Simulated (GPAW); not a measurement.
## 1T-BiTeBr monolayer: dipole along the normal against field, fitted and tested on a withheld row

System: 1T-BiTeBr monolayer, 1 Br, 1 Bi and 1 Te in the cell. Cell as run: a = 4.341, b = 4.341, c = 21.568 Å, angles 90.0, 90.0, 120.0°, 3 atoms. From the study “Screening of a field by 1T-BiTeBr monolayer”.

Method: GPAW, PAW setups; layer in a repeated cell with vacuum, relaxation of atoms and in-plane cell; induced dipole against applied field (GPAW 26.7.0). Settings shared by all rows: cutoff 400 eV. The levels nearest the Fermi level on the mesh lie 1.60 eV apart, so the slab is gapped there: the smearing puts the Fermi level inside the gap, and from either face the ionisation energy is the work function plus 0.85 eV. Both are Kohn-Sham levels on the mesh, and semilocal gaps are too small, so the affinity tends to come out too large and the ionisation energy too small. The relaxation of atoms and cell ran in a fully periodic cell without the dipole layer, so the atoms of this polar layer felt a small spurious field. The layer's cell and atoms come from the relaxation; spin-orbit coupling and temperature are left out.

Results; the value marked ? is withheld:

```
field (V/Å)  dipole along the normal (e·Å)
       -0.2                        -0.0297
       -0.1                              ?
      -0.05                         0.0454
          0                         0.0702
       0.05                         0.0954
        0.1                         0.1204
        0.2                         0.1703
        0.3                         0.2202
```

Q: Choose a law, fit it, and give the withheld dipole along the normal (field = -0.1 V/Å).

**Law.** In a weak field the induced dipole is proportional to the field, so the points should lie on a straight line whose intercept is the permanent dipole. In symbols, p = c0 + c1 F, with dipole along the normal in e·Å.

**Fit.** Least squares on 7 rows: the means are 0.0571429 for F and 0.0988857 for the value; the sums about the means are Sxx = 0.162143 and Sxy = 0.0810457. So c1 = Sxy/Sxx = 0.499841 and c0 = 0.0988857 − c1 × 0.0571429 = 0.070323.

```
field (V/Å)  computed       fit  computed − fit
       -0.2   -0.0297  -0.02965        -0.00005
      -0.05    0.0454   0.04533         0.00007
          0    0.0702   0.07032        -0.00012
       0.05    0.0954   0.09532         0.00008
        0.1    0.1204   0.12031         0.00009
        0.2    0.1703   0.17029         0.00001
        0.3    0.2202   0.22028        -0.00008
```

The slope, 0.5 e Å²/V, is the response of the cell; times 14.40 eV Å it is a polarisability volume α of 7.2 Å³. Over the cell's area of 16.32 Å², 4πα/A = 5.54 Å, which in a slab model is d (1 − 1/ε).

**Prediction.** At field = -0.1 V/Å the law predicts 0.02034 e·Å. The computed value is 0.0204 e·Å, within one unit of its last digit of the prediction. The row lies between fitted rows, so this is an interpolation. The miss is of the size of the rounding of the printed values.

Measured cost of this study's runs, whether or not they are used above (GPAW, whole script, PBE, BiTeBr, 3 atoms, k-mesh 9×9, cutoff 400 eV): 8 runs, 40 s to 2.1 min each, on 1 thread of Arm Neoverse V1, shared host.

[Logs are printed without paths, hosts, clocks, repeated set-up lines and the standing remarks that a program may print on its own settings, such as how far it seeks lower states.]

[Hosts, paths, dates, database ids (printed as entryN), source tags and the programs' standing remarks are cut or masked in the printed files.]
